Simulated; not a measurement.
# Electron–phonon scattering in Ag-Au-Ag stack of (111) layers, part 3 of 4

Aim: how strongly do electrons couple to phonons in Ag-Au-Ag stack of (111) layers, and what resistivity does that give?

DFT PBE, scalar-relativistic, plane waves, PAW; PAW set soft_1.

So far. Step 4 (Phonons: q 2×2×1, k 6×6×1): Among the solved wavevectors the lowest mode, translations apart, is 20.4 cm⁻¹, so these are real on this k mesh.

**5. Electron–phonon run: q 3×3×1, k 9×9×1, scattering 18×18×1**

Phonons, couplings and the Boltzmann equation in one run.

Input file input.yaml:

```yaml
crystal:
  lattice:
    - [2.8502390027, 0.0, 0.0]
    - [-1.4251195013, 2.4683793832, 0.0]
    - [0.0, 0.0, 33.22235726]
  atoms:
    - { symbol: Ag, position: [0.0, 0.0, 0.1601186725] }
    - { symbol: Au, position: [0.3333333333, 0.6666666667, 0.2364549252] }
    - { symbol: Ag, position: [0.6666666667, 0.3333333333, 0.3127911779] }
  periodic: [true, true, false]
kpoints:
  mp_grid: { grid: [9, 9, 1] }
hamiltonian:
  xc: pbe
  pseudopotentials: { kind: paw, paw: { folder: soft_1 } }
scf:
  occupations: { method: methfessel_paxton, width: 0.2 }
output:
  eigenvalues: true
phonons:
  method: dfpt
  qmesh: [3, 3, 1]
  temperatures: { t_max: 1000, t_step: 50 }
  qpath:
    path:
      - [0.0, 0.0, 0.0]
      - [0.5, 0.0, 0.0]
      - [0.33333333, 0.33333333, 0.0]
      - [0.0, 0.0, 0.0]
    npoints: 10
  electrical_resistivity:
    mesh: [18, 18, 1]
    temperatures: [20.0, 50.0, 77.0, 100.0, 150.0, 200.0, 300.0, 400.0, 600.0, 800.0]
```

On the command line:

```console
$ dft run input.yaml --threads 8 --pin off --max-ram 20480MiB --backend cpu --events-out ev --progress --plain --runs-dir out
```

Numbers of over 12 decimals in the logs are rounded to 6 here.

What it wrote:

```text
[...]
Crystal: 3 atoms, lattice volume = 233.735 Å³
Basis set: ecut = 420 eV, 4587 PW (Γ), exchange–correlation on 40×40×450 points (8 copies of the dense FFT grid, shifted against one another)
Bands: 35, of which v1, the nominal top of the filled ones, is band 29 counted from 1 (28 counted from 0)
Symmetry: 12 space group operations
k-points: 12 of 81 (irreducible under 6 space group operations, time reversal used)
[...]
SCF iter   1: F=—  HF=-28332.366752 eV  |F-HF|=—  |Δ(HF+E_count)|=         —  Δρ=2.81e-2  dr2=2.07e0  ethr=3.10e-3  ⟨swp⟩=13.9  Hψ=2999  notcnv=0
[...]
SCF iter  13: F=-28331.796358 eV  HF=-28331.796358 eV  |F-HF|=2.18e-11  |Δ(HF+E_count)|=  6.77e-10  S|Δr|=    0.00e0  Δρ=5.56e-8  dr2=4.91e-12  ethr=1.00e-12  ⟨swp⟩=22.2  Hψ=3489  notcnv=0
SCF 1 converged in 13 iterations: F = -28331.796358 eV  dr2 = 4.91e-12
[...]
WARN: eigensolver did not converge (k=7): 1 band(s) unlocked after 2 eigensolves, warm-restarted (20 sweeps on the last) at ethr=2.86e-12 eV (storage-precision floor; scheduled 1.00e-12 eV) (lowest unlocked band 34, counted from 0; max residual 1.30e-4 eV among the unlocked bands, 1.30e-4 eV over every band; other slots of this pass that fall short are told together in one closing line; warning suppressed until the next SCF loop or pass starts)
WARN: eigensolver did not converge in 2 slots of this pass, the one above among them; of largest residual over every band (k=7): 1 band(s) unlocked (lowest unlocked band 34, counted from 0; max residual 1.30e-4 eV among the unlocked bands, 1.30e-4 eV over every band); of lowest unlocked band (k=7): band 34
[...]
k-points: 12 of 81
SCF iter   1: F=—  HF=-28332.366752 eV  |F-HF|=—  |Δ(HF+E_count)|=         —  Δρ=2.81e-2  dr2=2.07e0  ethr=3.10e-3  ⟨swp⟩=13.9  Hψ=2999  notcnv=0
[...]
SCF iter  13: F=-28331.796358 eV  HF=-28331.796358 eV  |F-HF|=6.04e-10  |Δ(HF+E_count)|=  6.84e-10  S|Δr|=    0.00e0  Δρ=5.52e-8  dr2=4.83e-12  ethr=1.00e-12  ⟨swp⟩=4.1  Hψ=1276  notcnv=0
SCF 2 converged in 13 iterations: F = -28331.796358 eV  dr2 = 4.83e-12
[...]
SCF converged after 13 iterations
[...]
Free energy (F): -28331.796358 eV
[...]
Internal energy: -28331.790552 eV  (E = F + TS)
E sigma→0 (E₀):  -28331.794907 eV
Entropy (-TS):   -0.005807 eV (-1.936 meV/atom)
Fermi energy:    -4.480552 eV
[...]
--- Band table (eV; the first three rows and the last of 12) ---
  k-point 0: bands = [... 25 lower, -7.8572, -7.8572, -7.0493, -7.0493, -6.3038, -4.5431, -0.6600 (-0.6628°), -0.1677 (-0.1998°), ... 2 higher]
  k-point 1: bands = [... 25 lower, -7.9682, -7.8442, -7.1256, -7.0689, -5.9264, -3.8023, -0.4096 (-0.4118°), 0.1471 (0.1136°), ... 2 higher]
  k-point 2: bands = [... 25 lower, -8.0612, -7.6703, -7.1219, -6.8769, -5.1069, -2.2307, 0.3555 (0.3543°), 1.0869 (1.0495°), ... 2 higher]
  k-point 11: bands = [... 25 lower, -7.6276, -7.1396, -1.5512, -0.2012, -0.2012, 0.2440, 1.2655, 1.2655, ... 2 higher]
  ° read free of the cell's end (the report's vacuum.weakly_bound_levels)
[...]
ASR residual: 6.082e-5 → 0.000e0 eV/Å²; symmetrization residual: 3.027e-7 eV/Å²
[...]
ASR residual per site (eV/Å²): 3.26e-5 6.08e-5 3.25e-5
  Γ frequencies (cm⁻¹): 0.00 0.00 0.00 24.97 24.97 37.31 37.31 72.29 95.42
--- Phonons (arbitrary-q DFPT): 3 irreducible q on the 3×3×1 mesh ---
[...]
q = [0.3333, 0.3333, 0.0000] (star 2, 6 solved perturbations in 192 linear systems a pass and spin channel, the states on 45 of 81 k-point pairs; hermiticity 1.61e-6, symmetrization 8.47e-7, taken by the last average 2.99e-9): 50.82 50.82 57.15 120.04 120.04 129.50 136.83 136.83 140.08
[...]
interpolated dispersion: 31 rows × 9 modes
[...]
zero-point energy: 0.048797 eV/cell   skipped modes (ω ≤ 0): 3   left out of the sums: 4.57e-4 of the cell's modes: C_V's classical limit lies that fraction below 3 k_B per atom; for a crystal, a wire or a layer, F and S can be off by more, and a phonons.interpolated_qmesh denser along its periods is the remedy for the sampling
--- Electrical resistivity: potentials and phonons of a 3×3×1 supercell ---
  scattering by harmonic phonons alone, with no dipole-dipole term; scattering by other electrons, impurities, surfaces and spin disorder is left out, and so is spin–orbit coupling
  the resistivity is that of a variational response, whose dependence on the energy is improved iteratively
  tensors lie in the sheet's plane, the Hall coefficient along its normal; that, the resistivity and the plasma energy are of the whole cell, vacuum included; the cell is 33.222 Å high
  at the Fermi level of each mesh (of a tensor half of its trace):
           mesh   spin    states/(eV spin)  plasma energy (eV)         λ      λ_tr    ħω_log (meV)
        18×18×1                     0.4651              4.2948    0.2482    0.1589           5.396
          9×9×1                     0.4505              4.1822    0.2363    0.1555           5.501
  resistivity on the deck's mesh, µΩ·cm:
     T (K)       trace/2  mesh converged            xx            yy            zz    lowest order   relaxation time
     20.00     1.3586e-1              no     1.3586e-1     1.3586e-1      0.0000e0       2.0359e-1         2.1589e-1
     50.00      1.0299e0              no      1.0299e0      1.0299e0      0.0000e0        1.2008e0          1.5269e0
     77.00      2.0038e0              no      2.0038e0      2.0038e0      0.0000e0        2.2326e0          2.9312e0
    100.00      2.8238e0              no      2.8238e0      2.8238e0      0.0000e0        3.1006e0          4.0996e0
    150.00      4.5461e0              no      4.5461e0      4.5461e0      0.0000e0        4.9382e0          6.5474e0
    200.00      6.2246e0              no      6.2246e0      6.2246e0      0.0000e0        6.7450e0          8.9345e0
    300.00      9.5580e0              no      9.5580e0      9.5580e0      0.0000e0        1.0369e1          1.3683e1
    400.00      1.2913e1              no      1.2913e1      1.2913e1      0.0000e0        1.4052e1          1.8468e1
    600.00      1.9725e1              no      1.9725e1      1.9725e1      0.0000e0        2.1556e1          2.8211e1
    800.00      2.6603e1              no      2.6603e1      2.6603e1      0.0000e0        2.9207e1          3.8096e1
  sheet resistance at 20 K: 0.4089 Ω
  mean free path at 20 K (of a tensor half of its trace): 2829 nm by what each carries, 2221 by the Fermi surface alone
  Hall coefficient in a weak field at 20 K (along the normal): -3.968e-10 m³/C (as a tensor it moves by 25.6 % between the two finest meshes); by each state's relaxation time: -2.567e-10 m³/C; by a constant relaxation time: -4.738e-10 m³/C
  sheet resistance at 50 K: 3.100 Ω
[...]
sheet resistance at 77 K: 6.031 Ω
[...]
sheet resistance at 100 K: 8.500 Ω
[...]
sheet resistance at 150 K: 13.68 Ω
[...]
sheet resistance at 200 K: 18.74 Ω
[...]
sheet resistance at 300 K: 28.77 Ω
[...]
sheet resistance at 400 K: 38.87 Ω
[...]
sheet resistance at 600 K: 59.37 Ω
[...]
sheet resistance at 800 K: 80.08 Ω
[...]
the resistivity times a path that all electrons share, by the Fermi surface of the deck's mesh alone (half of the trace): 3.018e-15 Ω·m²
  not converged in the mesh (λ; λ_tr; the resistivity at 20 K by 10.27 %; the resistivity at 50 K by 4.84 %; the resistivity at 77 K by 3.67 %; the resistivity at 100 K by 3.23 %; the resistivity at 150 K by 2.80 %; the resistivity at 200 K by 2.59 %; the resistivity at 300 K by 2.38 %; the resistivity at 400 K by 2.50 %; the resistivity at 600 K by 2.74 %; the resistivity at 800 K by 2.94 %): between neighbouring me [...]
  vibrations of 9 cells: unjudged by the run; compare a larger repeat
  the changes of the potential over all sites missed a rigid shift's by 0.14 % (the site terms' by 0.01 %)
```

It took 2.4 min on 8 threads of Arm Neoverse V1, shared host; peak memory 2.8 GiB.

Numbers from this step:

```yaml
zero_point_energy: 0.04880 eV/cell
share_of_imaginary_modes_in_the_plain_interpolation_between_solved_wavevectors: 0
highest_frequency_solved_or_plainly_interpolated: 164.3 cm⁻¹
cell_height: 33.22 Å
sheet_resistance_300k: 28.77 Ω/square, mean in the plane
resistivity_at_300_k: 9.558 μΩ cm, mean of the axes, of the whole cell with its vacuum
coupling_constant_lambda: 0.2482
density_of_states_at_the_fermi_level: 0.4651 states/eV a spin and cell
log_mean_phonon_energy_omega_log: 5.396 meV
transport_coupling_constant_lambda_tr: 0.1589, 0.1589, 0 (xx, yy, zz)
drude_plasma_energy: 4.295, 4.295, 0 eV (xx, yy, zz), of the whole cell with its vacuum
second_moment_phonon_energy_omega: 8.879 meV, from the broadened α²F curve
```

The Eliashberg function α²F has structure finer than the step of the table below, so its rows give means over 0.5 meV, whole bins alone (the curve runs from 0.08 to 20.3 meV). Peaks (meV: height): α²F 6.76: 0.168, 7.88: 0.0986, 8.99: 0.144, 11.86: 0.0664, 16.47: 0.0705, 18.22: 0.0849; α²F tr 6.13: 0.110, 7.88: 0.0903, 8.67: 0.0677, 9.31: 0.0557, 11.38: 0.0534, 16.47: 0.0611, 18.22: 0.0738.

Eliashberg function α²F against phonon energy; means over each step:

| phonon energy (meV) | α²F | α²F tr |
| --- | --- | --- |
| 0.5 | 0.00182 | 1.4e-4 |
| 1.0 | 0.0104 | 0.00119 |
| 1.5 | 0.0270 | 0.00492 |
| 2.0 | 0.0389 | 0.00984 |
| 2.5 | 0.0312 | 0.0105 |
| 3.0 | 0.0241 | 0.0111 |
| 3.5 | 0.0243 | 0.0140 |
| 4.0 | 0.0241 | 0.0186 |
| 4.5 | 0.0283 | 0.0283 |
| 5.0 | 0.0316 | 0.0336 |
| 5.5 | 0.0230 | 0.0185 |
| 6.0 | 0.0581 | 0.0506 |
| 6.5 | 0.125 | 0.0759 |
| 7.0 | 0.0871 | 0.0398 |
| 7.5 | 0.0587 | 0.0506 |
| 8.0 | 0.0840 | 0.0702 |
| 8.5 | 0.0606 | 0.0505 |
| 9.0 | 0.123 | 0.0520 |
| 9.5 | 0.0610 | 0.0423 |
| 10.0 | 0.0324 | 0.0359 |
| 10.5 | 0.0297 | 0.0362 |
| 11.0 | 0.0329 | 0.0415 |
| 11.5 | 0.0451 | 0.0475 |
| 12.0 | 0.0548 | 0.0465 |
| 12.5 | 0.0437 | 0.0448 |
| 13.0 | 0.0410 | 0.0432 |
| 13.5 | 0.0385 | 0.0399 |
| 14.0 | 0.0350 | 0.0350 |
| 14.5 | 0.0331 | 0.0317 |
| 15.0 | 0.0367 | 0.0340 |
| 15.5 | 0.0276 | 0.0250 |
| 16.0 | 0.0289 | 0.0256 |
| 16.5 | 0.0569 | 0.0493 |
| 17.0 | 0.0411 | 0.0362 |
| 17.5 | 0.0456 | 0.0407 |
| 18.0 | 0.0703 | 0.0609 |
| 18.5 | 0.0660 | 0.0571 |
| 19.0 | 0.0477 | 0.0437 |
| 19.5 | 0.0423 | 0.0408 |
| 20.0 | 0.0346 | 0.0344 |

The self-energy step met imaginary modes, so this run fell back to plain Fourier phonons and is not comparable with runs that kept it. Some states were left unconverged by the eigensolver. By its own test the run is not converged in the mesh. λ = 0.248 and 28.8 Ω per square at 300 K.

**6. Coupling and resistivity: q 3×3×1, k 12×12×1, scattering 18×18×1**

The next rung changes the k mesh of the density and its response.

Changes to input.yaml since step 5:

```diff
@@ -11,3 +11,3 @@
 kpoints:
-  mp_grid: { grid: [9, 9, 1] }
+  mp_grid: { grid: [12, 12, 1] }
 hamiltonian:
```

The mesh is denser.

What it wrote:

```text
[...]
Crystal: 3 atoms, lattice volume = 233.735 Å³
Basis set: ecut = 420 eV, 4587 PW (Γ), exchange–correlation on 40×40×450 points (8 copies of the dense FFT grid, shifted against one another)
Bands: 35, of which v1, the nominal top of the filled ones, is band 29 counted from 1 (28 counted from 0)
Symmetry: 12 space group operations
[...]
sheet resistance at 100 K: 8.022 Ω
[...]
sheet resistance at 150 K: 12.97 Ω
[...]
sheet resistance at 200 K: 17.77 Ω
[...]
sheet resistance at 300 K: 27.15 Ω
[...]
sheet resistance at 400 K: 36.47 Ω
[...]
sheet resistance at 600 K: 55.28 Ω
[...]
sheet resistance at 800 K: 74.53 Ω
[...]
vibrations of 9 cells: unjudged by the run; compare a larger repeat
[...]
[key lines of the parts left out:]
SCF converged after 12 iterations
Free energy (F): -28331.756780 eV
Fermi energy:    -4.770569 eV
```

The job ended after 3.5 min (8 threads; peak memory 2.8 GiB; 27 min of CPU time).

Numbers from this step:

```yaml
zero_point_energy: 0.04961 eV/cell
highest_frequency_solved_or_plainly_interpolated: 165.5 cm⁻¹
sheet_resistance_300k: 27.15 Ω/square, mean in the plane
resistivity_at_300_k: 9.021 μΩ cm, mean of the axes, of the whole cell with its vacuum
coupling_constant_lambda: 0.2287
density_of_states_at_the_fermi_level: 0.4555 states/eV a spin and cell
log_mean_phonon_energy_omega_log: 6.253 meV
transport_coupling_constant_lambda_tr: 0.1463, 0.1463, 0 (xx, yy, zz)
drude_plasma_energy: 4.261, 4.261, 0 eV (xx, yy, zz), of the whole cell with its vacuum
second_moment_phonon_energy_omega: 9.47 meV, from the broadened α²F curve
```

The self-energy step met imaginary modes, so this run fell back to plain Fourier phonons and is not comparable with runs that kept it. Some states were left unconverged by the eigensolver. By its own test the run is not converged in the mesh. λ = 0.229 and 27.1 Ω per square at 300 K, against 0.248 and 28.8 in the run with q 3×3×1, k 9×9×1, scattering 18×18×1 (-7.9 % and -5.6 %). N(E_F) moves by -2.1 % and the coupling-weighted phonon energy by +6.7 %; λ goes as N/ω², which would give -13.9 % if the matrix elements stayed.

**7. Coupling and resistivity: cutoff 550 eV**

The cutoff alone departs from the run on q 3×3×1, k 9×9×1, scattering 18×18×1.

Changes to input.yaml since step 6:

```diff
@@ -11,3 +11,3 @@
 kpoints:
-  mp_grid: { grid: [12, 12, 1] }
+  mp_grid: { grid: [9, 9, 1] }
 hamiltonian:
@@ -19,2 +19,4 @@
   eigenvalues: true
+basis:
+  ecutwfc: 550.0
 phonons:
```

A higher cutoff as a rule lowers the total energy; the question is whether the property still moves.

What it wrote:

```text
[...]
Crystal: 3 atoms, lattice volume = 233.735 Å³
Basis set: ecut = 550 eV, 6991 PW (Γ), exchange–correlation on 48×48×512 points (8 copies of the dense FFT grid, shifted against one another)
Bands: 35, of which v1, the nominal top of the filled ones, is band 29 counted from 1 (28 counted from 0)
Symmetry: 12 space group operations
k-points: 12 of 81 (irreducible under 6 space group operations, time reversal used)
[...]
SCF iter   1: F=—  HF=-28332.373898 eV  |F-HF|=—  |Δ(HF+E_count)|=         —  Δρ=2.82e-2  dr2=2.08e0  ethr=3.10e-3  ⟨swp⟩=14.1  Hψ=3081  notcnv=0
[...]
SCF iter  13: F=-28331.801533 eV  HF=-28331.801533 eV  |F-HF|=1.02e-10  |Δ(HF+E_count)|=  5.82e-11  S|Δr|=    0.00e0  Δρ=5.12e-8  dr2=5.50e-12  ethr=1.00e-12  ⟨swp⟩=22.0  Hψ=3457  notcnv=0
SCF 1 converged in 13 iterations: F = -28331.801533 eV  dr2 = 5.50e-12
[...]
k-points: 12 of 81
SCF iter   1: F=—  HF=-28332.373898 eV  |F-HF|=—  |Δ(HF+E_count)|=         —  Δρ=2.82e-2  dr2=2.08e0  ethr=3.10e-3  ⟨swp⟩=14.1  Hψ=3081  notcnv=0
[...]
SCF iter  13: F=-28331.801533 eV  HF=-28331.801533 eV  |F-HF|=3.64e-11  |Δ(HF+E_count)|=  6.55e-11  S|Δr|=    0.00e0  Δρ=5.08e-8  dr2=5.47e-12  ethr=1.00e-12  ⟨swp⟩=4.3  Hψ=1228  notcnv=0
SCF 2 converged in 13 iterations: F = -28331.801533 eV  dr2 = 5.47e-12
[...]
SCF converged after 13 iterations
[...]
Free energy (F): -28331.801533 eV
[...]
Internal energy: -28331.795728 eV  (E = F + TS)
E sigma→0 (E₀):  -28331.800082 eV
Entropy (-TS):   -0.005805 eV (-1.935 meV/atom)
Fermi energy:    -4.480415 eV
[...]
--- Band table (eV; the first three rows and the last of 12) ---
  k-point 0: bands = [... 25 lower, -7.8578, -7.8578, -7.0491, -7.0491, -6.3035, -4.5430, -0.6597 (-0.6626°), -0.1667 (-0.1987°), ... 2 higher]
  k-point 1: bands = [... 25 lower, -7.9686, -7.8447, -7.1254, -7.0687, -5.9262, -3.8023, -0.4094 (-0.4116°), 0.1481 (0.1147°), ... 2 higher]
  k-point 2: bands = [... 25 lower, -8.0616, -7.6703, -7.1218, -6.8766, -5.1067, -2.2307, 0.3556 (0.3544°), 1.0880 (1.0507°), ... 2 higher]
  k-point 11: bands = [... 25 lower, -7.6279, -7.1395, -1.5513, -0.2012, -0.2012, 0.2436, 1.2656, 1.2656, ... 2 higher]
  ° read free of the cell's end (the report's vacuum.weakly_bound_levels)
[...]
ASR residual: 1.027e-4 → 0.000e0 eV/Å²; symmetrization residual: 1.952e-7 eV/Å²
[...]
ASR residual per site (eV/Å²): 1.10e-5 1.03e-4 1.16e-5
  Γ frequencies (cm⁻¹): 0.00 0.00 0.00 24.96 24.96 37.32 37.32 72.26 95.39
--- Phonons (arbitrary-q DFPT): 3 irreducible q on the 3×3×1 mesh ---
[...]
interpolated dispersion: 31 rows × 9 modes
[...]
--- Electrical resistivity: potentials and phonons of a 3×3×1 supercell ---
[...]
at the Fermi level of each mesh (of a tensor half of its trace):
[...]
18×18×1                     0.4652              4.2947    0.2484    0.1592           5.405
          9×9×1                     0.4505              4.1820    0.2365    0.1557           5.509
  resistivity on the deck's mesh, µΩ·cm:
[...]
20.00     1.3589e-1              no     1.3589e-1     1.3589e-1      0.0000e0       2.0360e-1         2.1590e-1
     50.00      1.0318e0              no      1.0318e0      1.0318e0      0.0000e0        1.2028e0          1.5290e0
     77.00      2.0078e0              no      2.0078e0      2.0078e0      0.0000e0        2.2367e0          2.9354e0
    100.00      2.8294e0              no      2.8294e0      2.8294e0      0.0000e0        3.1062e0          4.1053e0
    150.00      4.5550e0              no      4.5550e0      4.5550e0      0.0000e0        4.9468e0          6.5563e0
    200.00      6.2367e0              no      6.2367e0      6.2367e0      0.0000e0        6.7569e0          8.9466e0
    300.00      9.5760e0              no      9.5760e0      9.5760e0      0.0000e0        1.0387e1          1.3701e1
    400.00      1.2938e1              no      1.2938e1      1.2938e1      0.0000e0        1.4077e1          1.8493e1
    600.00      1.9764e1              no      1.9764e1      1.9764e1      0.0000e0        2.1594e1          2.8252e1
    800.00      2.6658e1              no      2.6658e1      2.6658e1      0.0000e0        2.9256e1          3.8153e1
  sheet resistance at 20 K: 0.4090 Ω
[...]
sheet resistance at 50 K: 3.106 Ω
[...]
sheet resistance at 77 K: 6.044 Ω
[...]
sheet resistance at 100 K: 8.517 Ω
[...]
sheet resistance at 150 K: 13.71 Ω
[...]
sheet resistance at 200 K: 18.77 Ω
[...]
sheet resistance at 300 K: 28.82 Ω
[...]
sheet resistance at 400 K: 38.94 Ω
[...]
sheet resistance at 600 K: 59.49 Ω
[...]
sheet resistance at 800 K: 80.24 Ω
[...]
vibrations of 9 cells: unjudged by the run; compare a larger repeat
[...]
```

Run time: 3.5 min. Hardware: 8 threads; peak memory 3.7 GiB; 26 min of CPU time.

Numbers from this step:

- zero point energy: 0.04872 eV/cell
- highest frequency, solved or plainly interpolated: 163.9 cm⁻¹
- sheet resistance 300K: 28.82 Ω/square, mean in the plane
- resistivity at 300 K: 9.576 μΩ cm, mean of the axes, of the whole cell with its vacuum
- coupling constant λ: 0.2484
- density of states at the Fermi level: 0.4652 states/eV a spin and cell
- log mean phonon energy ħω_log: 5.405 meV
- transport coupling constant λ_tr: 0.1592, 0.1592, 0 (xx, yy, zz)
- Drude plasma energy: 4.295, 4.295, 0 eV (xx, yy, zz), of the whole cell with its vacuum
- second-moment phonon energy ħω₂: 8.878 meV, from the broadened α²F curve

Some points of the scattering mesh along the symmetry lines, up to three branches each (those of largest λ), at most 39 rows; the frequencies are those of the scattering step, which can differ from the solved and plainly interpolated ones; single rows converge slowly. Mode couplings:

| q1 | q2 | q3 | branch | ħω (meV) | λ_q | half width (meV) |
| --- | --- | --- | --- | --- | --- | --- |
| 0.3333 | 0 | 0 | 1 | 3.94 | 0.0435 | 9.85e-4 |
| 0.3333 | 0 | 0 | 2 | 6.62 | 0.0424 | 0.00272 |
| 0.3333 | 0 | 0 | 4 | 8.43 | 0.0268 | 0.00279 |
| 0.3889 | 0.2222 | 0 | 2 | 6.17 | 0.0219 | 0.00122 |
| 0.3889 | 0.2222 | 0 | 4 | 12.52 | 0.0353 | 0.00809 |
| 0.3889 | 0.2222 | 0 | 5 | 14.24 | 0.024 | 0.00713 |
| 0.2778 | 0.2778 | 0 | 3 | 7.38 | 0.0249 | 0.00198 |
| 0.2778 | 0.2778 | 0 | 4 | 12.85 | 0.0343 | 0.00828 |
| 0.2778 | 0.2778 | 0 | 8 | 17.91 | 0.0219 | 0.0103 |
| 0.1111 | 0.1111 | 0 | 1 | 2.42 | 0.229 | 0.00196 |
| 0.1111 | 0.1111 | 0 | 3 | 6.88 | 0.083 | 0.00574 |
| 0.1111 | 0.1111 | 0 | 6 | 9.19 | 0.0551 | 0.0068 |

The self-energy step met imaginary modes, so this run fell back to plain Fourier phonons and is not comparable with runs that kept it. Some states were left unconverged by the eigensolver. By its own test the run is not converged in the mesh. λ = 0.248 and 28.8 Ω per square at 300 K, against 0.248 and 28.8 in the run with q 3×3×1, k 9×9×1, scattering 18×18×1 (+0.1 % and +0.2 %).

(Part 3 of 4 ends here.)

[Logs are printed without paths, hosts, clocks, repeated set-up lines and the standing remarks that a program may print on its own settings, such as how far it seeks lower states.]

[Hosts, paths, dates, database ids (printed as entryN), source tags and the programs' standing remarks are cut or masked in the printed files.]
